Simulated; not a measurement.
# Rb3N (model cell, started as BiF3 type): following an unstable mode, part 2 of 3

Wanted: the energy along a soft mode of Rb3N (model cell, started as BiF3 type) and the structure at the end.

DFT PBEsol, scalar-relativistic, plane waves, PAW.

So far, highest frequency on the path or at a solved wavevector (cm⁻¹): step 2 (response at finite wavevector) 178. Also lowest frequency on the path (cm⁻¹): step 2 -90.1.

The structure was built from a prototype and need not be the compound's stable phase.

## Step 4: The mode frozen in, largest atomic shift 0.6 Å

The atoms are moved along the unstable eigenvector, the largest shift by 0.6 Å, with the cell fixed.

Input file input.yaml:

```yaml
crystal:
  lattice:
    - [0.0, 3.7842650156, 3.7842650156]
    - [3.7842650156, 0.0, 3.7842650156]
    - [3.7842650156, 3.7842650156, 0.0]
  atoms:
    - { symbol: "N", position: [-0.0792756318, 0.0792756318, -0.0792756318] }
    - { symbol: Rb, position: [0.2510604757, 0.2489395243, 0.2510604757] }
    - { symbol: Rb, position: [0.7510604757, 0.7489395243, 0.7510604757] }
    - { symbol: Rb, position: [0.5108712372, 0.4891287628, 0.5108712372] }
kpoints:
  mp_grid: { grid: [8, 8, 8] }
hamiltonian:
  xc: pbesol
scf:
  occupations: { method: methfessel_paxton, width: 0.15 }
output:
  forces: true
  stress: true
  eigenvalues: true
```

Command:

```console
> dft run input.yaml --threads 4 --pin off --max-ram 7168MiB --backend cpu --events-out ev --progress --plain --runs-dir out
```

Numbers of over 12 decimals in the logs are rounded to 6 here.

What it wrote:

```text
[...]
Crystal: 4 atoms, lattice volume = 108.386 Å³
Basis set: ecut = 420 eV, 2085 PW (Γ), exchange–correlation on 72×72×72 points (8 copies of the dense FFT grid, shifted against one another)
Bands: 20, of which v1, the nominal top of the filled ones, is band 16 counted from 1 (15 counted from 0)
Symmetry: 8 space group operations
[...]
k-points: 59 of 512 (time reversal used)
[...]
P = ⅓ Tr σ = 0.9799 GPa (9.799 kbar)
--- Band table (eV; the first three rows and the last of 59) ---
  k-point 0: bands = [... 12 lower, -3.1298, 6.7125, 7.1651, 7.1651, 7.5581, 8.8884, 9.1450, 11.8051]
  k-point 1: bands = [... 12 lower, -3.0621, 6.6229, 7.0089, 7.1292, 8.0363, 9.1274, 9.3404, 11.4349]
  k-point 2: bands = [... 12 lower, -2.9505, 6.5776, 6.9445, 7.0835, 8.8073, 9.7332, 9.8018, 10.8681]
  k-point 58: bands = [... 12 lower, -2.9917, 6.7443, 7.4933, 7.4933, 8.8097, 8.9347, 10.7554, 10.9665]
[key lines of the parts left out:]
SCF converged after 7 iterations
Free energy (F): -10026.272513 eV
Fermi energy:    7.491591 eV
```

Elapsed: 1.6 s, on 4 threads of Intel Xeon 6975P-C (Granite Rapids), shared host; peak memory 0.46 GiB.

This step gave:

| Item | Value |
| --- | --- |
| pressure | 0.9799 GPa |
| energy from the undistorted cell | -10.07 meV/atom |

The energy, extrapolated to zero smearing, is -10.07 meV/atom against the undistorted cell.

The run ends at a pressure of 0.98 GPa, with forces up to 0.14 eV/Å.

## Step 5: Energy along the mode, all amplitudes (two of the runs are shown above)

An imaginary frequency means negative curvature, so the energy should fall and then rise again as anharmonic terms take over.

This step gave:

```yaml
depth_at_the_lowest_point_sampled: 10.07 meV/atom
largest_atomic_shift_at_that_point: 0.6 Å
```

The energy from the parent by largest atomic shift:

```tsv
largest atomic shift (Å)	energy from the parent (meV/atom)
0.000	0
0.040	-0.083
0.080	-0.33
0.140	-0.99
0.220	-2.34
0.320	-4.55
0.450	-7.63
0.600	-10.1
```

Displacement at unit largest shift by atom:

```tsv
atom	x (Å)	y (Å)	z (Å)	size
N1	0.00	-1.00	0.00	1.00
Rb2	0.00	0.01	0.00	0.01
Rb3	0.00	0.01	0.00	0.01
Rb4	0.00	0.14	0.00	0.14
```

The lowest of the steps tried is the last one, at 0.6 Å, 10.1 meV/atom below the parent; the bottom of the well need not coincide with a step.

## Step 6: Relaxing from the distorted cell

Starting from the lowest point found, all atoms and the cell are let go, so that strain and other modes of the same symmetry can join in.

Edit input.yaml of step 4 so:

```diff
@@ -20 +20,6 @@
   eigenvalues: true
+relax:
+  adjacent_minimum: "off"
+  f_tol: 0.002
+  max_steps: 120
+  cell: { stress_tol: 0.03 }
```

What it wrote:

```text
[...]
Crystal: 4 atoms, lattice volume = 108.386 Å³
Basis set: ecut = 420 eV, 2085 PW (Γ), exchange–correlation on 72×72×72 points (8 copies of the dense FFT grid, shifted against one another)
Bands: 20, of which v1, the nominal top of the filled ones, is band 16 counted from 1 (15 counted from 0)
Symmetry: 8 space group operations
[...]
k-points: 59 of 512 (time reversal used)
[...]
SCF iter   1: F=—  HF=-10026.355917 eV  |F-HF|=—  |Δ(HF+E_count)|=         —  Δρ=1.84e-2  dr2=6.70e-1  ethr=1.77e-3  ⟨swp⟩=8.7  Hψ=6423  notcnv=0
[...]
SCF iter   7: F=-10026.272513 eV  HF=-10026.272513 eV  |F-HF|=9.28e-10  |Δ(HF+E_count)|=   2.75e-7  S|Δr|=    0.00e0  Δρ=6.09e-6  dr2=6.94e-8  ethr=3.13e-10  ⟨swp⟩=7.8  Hψ=6585  notcnv=0
SCF 1 converged in 7 iterations: F = -10026.272513 eV  dr2 = 6.94e-8
[...]
relax step   1: F+E_penalty+E_count = -10026.27251341 eV  Δ(F+E_penalty+E_count) = +0.000e0 eV  max|allowed force component| = 1.369e-1 eV/Å  Δτ_max = 0.0000 Å  P = +0.980 GPa  Ω = 108.386 Å³  (7 SCF iters, dr2 threshold 1.00e-7 eV, accepted)
Crystal: 4 atoms, lattice volume = 112.422 Å³
Basis set: ecut = 420 eV, 2173 PW (Γ), exchange–correlation on 72×72×72 points (8 copies of the dense FFT grid, shifted against one another)
[...]
SCF iter   6: F=-10026.295223 eV  HF=-10026.295223 eV  |F-HF|=1.10e-8  |Δ(HF+E_count)|=   6.59e-9  S|Δr|=    0.00e0  Δρ=6.06e-6  dr2=6.86e-8  ethr=1.25e-9  ⟨swp⟩=7.0  Hψ=6468  notcnv=0
SCF 2 converged in 6 iterations: F = -10026.295223 eV  dr2 = 6.86e-8
relax step   2: F+E_penalty+E_count = -10026.29522258 eV  Δ(F+E_penalty+E_count) = -2.271e-2 eV  max|allowed force component| = 9.750e-2 eV/Å  Δτ_max = 0.0430 Å  P = +0.468 GPa  Ω = 112.422 Å³  energy of the carried Pulay correction = -2.216e-3 eV  (6 SCF iters, dr2 threshold 4.00e-7 eV, accepted)
Crystal: 4 atoms, lattice volume = 119.902 Å³
Basis set: ecut = 420 eV, 2349 PW (Γ), exchange–correlation on 72×72×72 points (8 copies of the dense FFT grid, shifted against one another)
[...]
SCF iter   7: F=-10026.337744 eV  HF=-10026.337744 eV  |F-HF|=4.00e-8  |Δ(HF+E_count)|=   3.82e-8  S|Δr|=    0.00e0  Δρ=8.53e-6  dr2=1.93e-7  ethr=1.25e-9  ⟨swp⟩=7.0  Hψ=5864  notcnv=0
SCF 3 converged in 7 iterations: F = -10026.337744 eV  dr2 = 1.93e-7
relax step   3: F+E_penalty+E_count = -10026.33774353 eV  Δ(F+E_penalty+E_count) = -4.252e-2 eV  max|allowed force component| = 5.392e-2 eV/Å  Δτ_max = 0.1963 Å  P = +0.438 GPa  Ω = 119.902 Å³  energy of the carried Pulay correction = -6.118e-3 eV  (7 SCF iters, dr2 threshold 4.00e-7 eV, accepted)
[... from here on, the SCF cycles and remarks between the steps are left out ...]
relax step   4: F+E_penalty+E_count = -10026.34959358 eV  Δ(F+E_penalty+E_count) = -1.185e-2 eV  max|allowed force component| = 1.687e-1 eV/Å  Δτ_max = 0.1992 Å  P = +0.406 GPa  Ω = 130.282 Å³  energy of the carried Pulay correction = -1.113e-2 eV  (6 SCF iters, dr2 threshold 4.00e-7 eV, accepted)
relax step   5: F+E_penalty+E_count = -10026.36296634 eV  Δ(F+E_penalty+E_count) = -1.337e-2 eV  max|allowed force component| = 9.189e-2 eV/Å  Δτ_max = 0.0235 Å  P = -0.296 GPa  Ω = 138.424 Å³  energy of the carried Pulay correction = -1.477e-2 eV  (7 SCF iters, dr2 threshold 4.00e-7 eV, accepted)
relax step   6: F+E_penalty+E_count = -10026.37737798 eV  Δ(F+E_penalty+E_count) = -1.441e-2 eV  max|allowed force component| = 1.796e-2 eV/Å  Δτ_max = 0.1176 Å  P = +0.159 GPa  Ω = 141.423 Å³  energy of the carried Pulay correction = -1.605e-2 eV  (7 SCF iters, dr2 threshold 4.00e-7 eV, accepted)
relax step   7: F+E_penalty+E_count = -10026.37463212 eV  Δ(F+E_penalty+E_count) = +2.746e-3 eV  max|allowed force component| = 6.981e-2 eV/Å  Δτ_max = 0.0919 Å  P = -0.057 GPa  Ω = 148.747 Å³  energy of the carried Pulay correction = -1.906e-2 eV  (8 SCF iters, dr2 threshold 9.80e-8 eV, accepted)
relax step   8: F+E_penalty+E_count = -10026.33670842 eV  Δ(F+E_penalty+E_count) = +3.792e-2 eV  max|allowed force component| = 4.835e-1 eV/Å  Δτ_max = 0.1248 Å  P = +0.085 GPa  Ω = 154.174 Å³  energy of the carried Pulay correction = -2.118e-2 eV  (7 SCF iters, dr2 threshold 3.05e-7 eV, rejected (line search))
relax step   9: F+E_penalty+E_count = -10026.37754304 eV  Δ(F+E_penalty+E_count) = -2.911e-3 eV  max|allowed force component| = 2.261e-2 eV/Å  Δτ_max = 0.0709 Å  P = +0.033 GPa  Ω = 144.144 Å³  energy of the carried Pulay correction = -1.719e-2 eV  (12 SCF iters, accepted)
relax step  10: F+E_penalty+E_count = -10026.37775542 eV  Δ(F+E_penalty+E_count) = -2.124e-4 eV  max|allowed force component| = 3.358e-3 eV/Å  Δτ_max = 0.0298 Å  P = +0.015 GPa  Ω = 145.969 Å³  energy of the carried Pulay correction = -1.794e-2 eV  (7 SCF iters, dr2 threshold 3.19e-8 eV, accepted)
relax step  11: F+E_penalty+E_count = -10026.37750310 eV  Δ(F+E_penalty+E_count) = +2.523e-4 eV  max|allowed force component| = 3.308e-3 eV/Å  Δτ_max = 0.0104 Å  P = +0.001 GPa  Ω = 146.755 Å³  energy of the carried Pulay correction = -1.826e-2 eV  (8 SCF iters, dr2 threshold 7.05e-10 eV, accepted)
relax step  12: F+E_penalty+E_count = -10026.37743955 eV  Δ(F+E_penalty+E_count) = +6.355e-5 eV  max|allowed force component| = 9.599e-4 eV/Å  Δτ_max = 0.0025 Å  P = +0.000 GPa  Ω = 146.921 Å³  energy of the carried Pulay correction = -1.832e-2 eV  (7 SCF iters, dr2 threshold 6.84e-10 eV, accepted)
relax step  13: F+E_penalty+E_count = -10026.46208154 eV  Δ(F+E_penalty+E_count) = -8.464e-2 eV  max|allowed force component| = 9.553e-3 eV/Å  Δτ_max = 0.0000 Å  P = +0.584 GPa  Ω = 146.921 Å³  stress off target by 8.98e-1 GPa  SCF on the basis re-selected at this cell (its energy is not comparable with the rows above)  (9 SCF iters)
relax step  14: F+E_penalty+E_count = -10026.50011626 eV  Δ(F+E_penalty+E_count) = -3.803e-2 eV  max|allowed force component| = 3.788e-2 eV/Å  Δτ_max = 0.0901 Å  P = +0.398 GPa  Ω = 157.004 Å³  energy of the carried Pulay correction = -5.132e-3 eV  (7 SCF iters, dr2 threshold 4.00e-7 eV, accepted)
relax step  15: F+E_penalty+E_count = -10026.54166871 eV  Δ(F+E_penalty+E_count) = -4.155e-2 eV  max|allowed force component| = 1.261e-1 eV/Å  Δτ_max = 0.1132 Å  P = +0.428 GPa  Ω = 165.730 Å³  energy of the carried Pulay correction = -1.178e-2 eV  (8 SCF iters, dr2 threshold 4.00e-7 eV, accepted)
[...]
relax step  29: F+E_penalty+E_count = -10026.96289488 eV  Δ(F+E_penalty+E_count) = -2.990e-2 eV  max|allowed force component| = 1.696e-2 eV/Å  Δτ_max = 0.0216 Å  P = +0.243 GPa  Ω = 199.349 Å³  energy of the carried Pulay correction = -5.038e-3 eV  (6 SCF iters, dr2 threshold 4.00e-7 eV, accepted)
relax step  30: F+E_penalty+E_count = -10026.98572081 eV  Δ(F+E_penalty+E_count) = -2.283e-2 eV  max|allowed force component| = 1.865e-2 eV/Å  Δτ_max = 0.0278 Å  P = +0.205 GPa  Ω = 203.085 Å³  energy of the carried Pulay correction = -6.967e-3 eV  (6 SCF iters, dr2 threshold 4.00e-7 eV, accepted)
relax step  31: F+E_penalty+E_count = -10026.99771377 eV  Δ(F+E_penalty+E_count) = -1.199e-2 eV  max|allowed force component| = 4.416e-2 eV/Å  Δτ_max = 0.0205 Å  P = +0.051 GPa  Ω = 207.245 Å³  energy of the carried Pulay correction = -9.444e-3 eV  (6 SCF iters, dr2 threshold 4.00e-7 eV, accepted)
relax step  32: F+E_penalty+E_count = -10027.00201013 eV  Δ(F+E_penalty+E_count) = -4.296e-3 eV  max|allowed force component| = 2.235e-2 eV/Å  Δτ_max = 0.0372 Å  P = +0.002 GPa  Ω = 212.390 Å³  energy of the carried Pulay correction = -1.288e-2 eV  (7 SCF iters, dr2 threshold 1.58e-7 eV, accepted)
relax step  33: F+E_penalty+E_count = -10027.00234751 eV  Δ(F+E_penalty+E_count) = -3.374e-4 eV  max|allowed force component| = 7.078e-3 eV/Å  Δτ_max = 0.0065 Å  P = -0.023 GPa  Ω = 212.486 Å³  energy of the carried Pulay correction = -1.293e-2 eV  (7 SCF iters, dr2 threshold 3.12e-8 eV, accepted)
relax step  34: F+E_penalty+E_count = -10027.00266828 eV  Δ(F+E_penalty+E_count) = -3.208e-4 eV  max|allowed force component| = 3.526e-3 eV/Å  Δτ_max = 0.0006 Å  P = -0.002 GPa  Ω = 212.066 Å³  energy of the carried Pulay correction = -1.264e-2 eV  (6 SCF iters, dr2 threshold 3.13e-9 eV, accepted)
relax step  35: F+E_penalty+E_count = -10027.00265907 eV  Δ(F+E_penalty+E_count) = +9.210e-6 eV  max|allowed force component| = 2.479e-4 eV/Å  Δτ_max = 0.0003 Å  P = -0.000 GPa  Ω = 212.084 Å³  energy of the carried Pulay correction = -1.266e-2 eV  (6 SCF iters, dr2 threshold 7.77e-10 eV, accepted)
relax step  36: F+E_penalty+E_count = -10027.04708973 eV  Δ(F+E_penalty+E_count) = -4.443e-2 eV  max|allowed force component| = 1.042e-2 eV/Å  Δτ_max = 0.0000 Å  P = +0.140 GPa  Ω = 212.084 Å³  stress off target by 4.26e-1 GPa  SCF on the basis re-selected at this cell (its energy is not comparable with the rows above)  (9 SCF iters)
relax step  37: F+E_penalty+E_count = -10027.05750889 eV  Δ(F+E_penalty+E_count) = -1.042e-2 eV  max|allowed force component| = 1.264e-2 eV/Å  Δτ_max = 0.0218 Å  P = +0.110 GPa  Ω = 215.843 Å³  energy of the carried Pulay correction = -1.077e-3 eV  (6 SCF iters, dr2 threshold 4.00e-7 eV, accepted)
relax step  38: F+E_penalty+E_count = -10027.06230127 eV  Δ(F+E_penalty+E_count) = -4.792e-3 eV  max|allowed force component| = 2.103e-3 eV/Å  Δτ_max = 0.0228 Å  P = +0.018 GPa  Ω = 221.574 Å³  energy of the carried Pulay correction = -3.025e-3 eV  (7 SCF iters, dr2 threshold 2.10e-7 eV, accepted)
relax step  39: F+E_penalty+E_count = -10027.06285328 eV  Δ(F+E_penalty+E_count) = -5.520e-4 eV  max|allowed force component| = 3.721e-3 eV/Å  Δτ_max = 0.0174 Å  P = +0.004 GPa  Ω = 224.549 Å³  energy of the carried Pulay correction = -4.176e-3 eV  (7 SCF iters, dr2 threshold 2.87e-8 eV, accepted)
relax step  40: F+E_penalty+E_count = -10027.06278497 eV  Δ(F+E_penalty+E_count) = +6.830e-5 eV  max|allowed force component| = 8.886e-4 eV/Å  Δτ_max = 0.0006 Å  P = +0.001 GPa  Ω = 224.733 Å³  energy of the carried Pulay correction = -4.251e-3 eV  (6 SCF iters, dr2 threshold 8.65e-10 eV, accepted)
relax step  41: F+E_penalty+E_count = -10027.06961670 eV  Δ(F+E_penalty+E_count) = -6.832e-3 eV  max|allowed force component| = 2.691e-3 eV/Å  Δτ_max = 0.0000 Å  P = +0.016 GPa  Ω = 224.733 Å³  stress off target by 6.64e-2 GPa  SCF on the basis re-selected at this cell (its energy is not comparable with the rows above)  (8 SCF iters)
relax step  42: F+E_penalty+E_count = -10027.06972613 eV  Δ(F+E_penalty+E_count) = -1.094e-4 eV  max|allowed force component| = 3.005e-3 eV/Å  Δτ_max = 0.0100 Å  P = +0.007 GPa  Ω = 226.645 Å³  energy of the carried Pulay correction = -5.090e-4 eV  (7 SCF iters, dr2 threshold 1.10e-8 eV, accepted)
relax step  43: F+E_penalty+E_count = -10027.06959429 eV  Δ(F+E_penalty+E_count) = +1.318e-4 eV  max|allowed force component| = 2.542e-3 eV/Å  Δτ_max = 0.0020 Å  P = -0.002 GPa  Ω = 227.205 Å³  energy of the carried Pulay correction = -6.648e-4 eV  (7 SCF iters, dr2 threshold 5.64e-10 eV, accepted)
relax step  44: F+E_penalty+E_count = -10027.06954878 eV  Δ(F+E_penalty+E_count) = +4.551e-5 eV  max|allowed force component| = 2.887e-3 eV/Å  Δτ_max = 0.0016 Å  P = +0.003 GPa  Ω = 227.375 Å³  energy of the carried Pulay correction = -7.127e-4 eV  (7 SCF iters, dr2 threshold 4.04e-10 eV, accepted)
relax step  45: F+E_penalty+E_count = -10027.06956230 eV  Δ(F+E_penalty+E_count) = -1.352e-5 eV  max|allowed force component| = 5.127e-5 eV/Å  Δτ_max = 0.0007 Å  P = -0.000 GPa  Ω = 227.337 Å³  energy of the carried Pulay correction = -7.022e-4 eV  (6 SCF iters, dr2 threshold 5.21e-10 eV, accepted)
[...]
SCF iter   7: F=-10027.070338 eV  HF=-10027.070338 eV  |F-HF|=3.64e-12  |Δ(HF+E_count)|=  3.64e-12  S|Δr|=    0.00e0  Δρ=2.43e-8  dr2=2.10e-12  ethr=1.00e-12  ⟨swp⟩=5.9  Hψ=5233  notcnv=0
SCF 46 converged in 7 iterations: F = -10027.070338 eV  dr2 = 2.10e-12
relax step  46: F+E_penalty+E_count = -10027.07033818 eV  Δ(F+E_penalty+E_count) = -7.759e-4 eV  max|allowed force component| = 8.330e-5 eV/Å  Δτ_max = 0.0000 Å  P = +0.001 GPa  Ω = 227.337 Å³  stress off target by 6.17e-3 GPa  SCF on the basis re-selected at this cell (its energy is not comparable with the rows above)  (7 SCF iters)
[...]
SCF converged after 7 iterations
[...]
Free energy (F): -10027.070338 eV
[...]
Internal energy: -10027.069447 eV  (E = F + TS)
E sigma→0 (E₀):  -10027.070115 eV
Entropy (-TS):   -0.000891 eV (-0.223 meV/atom)
Fermi energy:    2.414893 eV
[...]
--- Forces (eV/Å), atoms counted from 1 ---
  atom   1  N      0.00000000     0.00008313     0.00000000
  atom   2  Rb    -0.00000000    -0.00001069     0.00000000
  atom   3  Rb     0.00000000    -0.00001069     0.00000000
  atom   4  Rb     0.00000000    -0.00006243     0.00000000
  max |Σ_I F_I| component: 6.81e-7 eV/Å
--- Stress (GPa, compression-positive) ---
       -0.002196      -0.000000       0.000000
       -0.000000       0.006165      -0.000000
        0.000000      -0.000000      -0.002196
  P = ⅓ Tr σ = 0.0006 GPa (0.006 kbar)
--- Band table (eV; the first three rows and the last of 59) ---
  k-point 0: bands = [... 12 lower, -8.1306, 1.3422, 1.9934, 2.4074, 2.4074, 3.5757, 4.2938, 5.3429]
  k-point 1: bands = [... 12 lower, -8.0197, 1.4237, 1.9509, 2.3983, 2.4059, 3.6066, 4.3861, 5.1368]
  k-point 2: bands = [... 12 lower, -7.8038, 1.5959, 1.9123, 2.3769, 2.4072, 3.6790, 4.5279, 4.6711]
  k-point 58: bands = [... 12 lower, -8.1120, 1.4423, 2.3018, 2.3991, 2.3991, 2.6352, 4.9522, 5.1194]
--- Relaxed structure (41 steps of the walk, 39 accepted, 5 SCFs on fresh bases) ---
  F+E_penalty+E_count = -10027.07033818 eV   max|allowed force component| = 8.330e-5 eV/Å   (the final SCF, on the basis selected at the relaxed cell)
  cell:  # Å, volume = 227.3373 Å³
    - [0, 7.617524, 3.862900]
    - [3.862900, 0, 3.862900]
    - [3.862900, 7.617524, 0]
  atoms:
    - { symbol: N, position: [-0.248587, 0.248587, -0.248587] }
    - { symbol: Rb, position: [0.300158, 0.199842, 0.300158] }
    - { symbol: Rb, position: [0.800158, 0.699842, 0.800158] }
    - { symbol: Rb, position: [0.581988, 0.418012, 0.581988] }
```

It took 2.1 min on 4 threads; peak memory 0.72 GiB; 6.6 min of CPU time.

[end of part 2 of 3]

[Logs are printed without paths, hosts, clocks, repeated set-up lines and the standing remarks that a program may print on its own settings, such as how far it seeks lower states.]

[Hosts, paths, dates, database ids (printed as entryN), source tags and the programs' standing remarks are cut or masked in the printed files.]
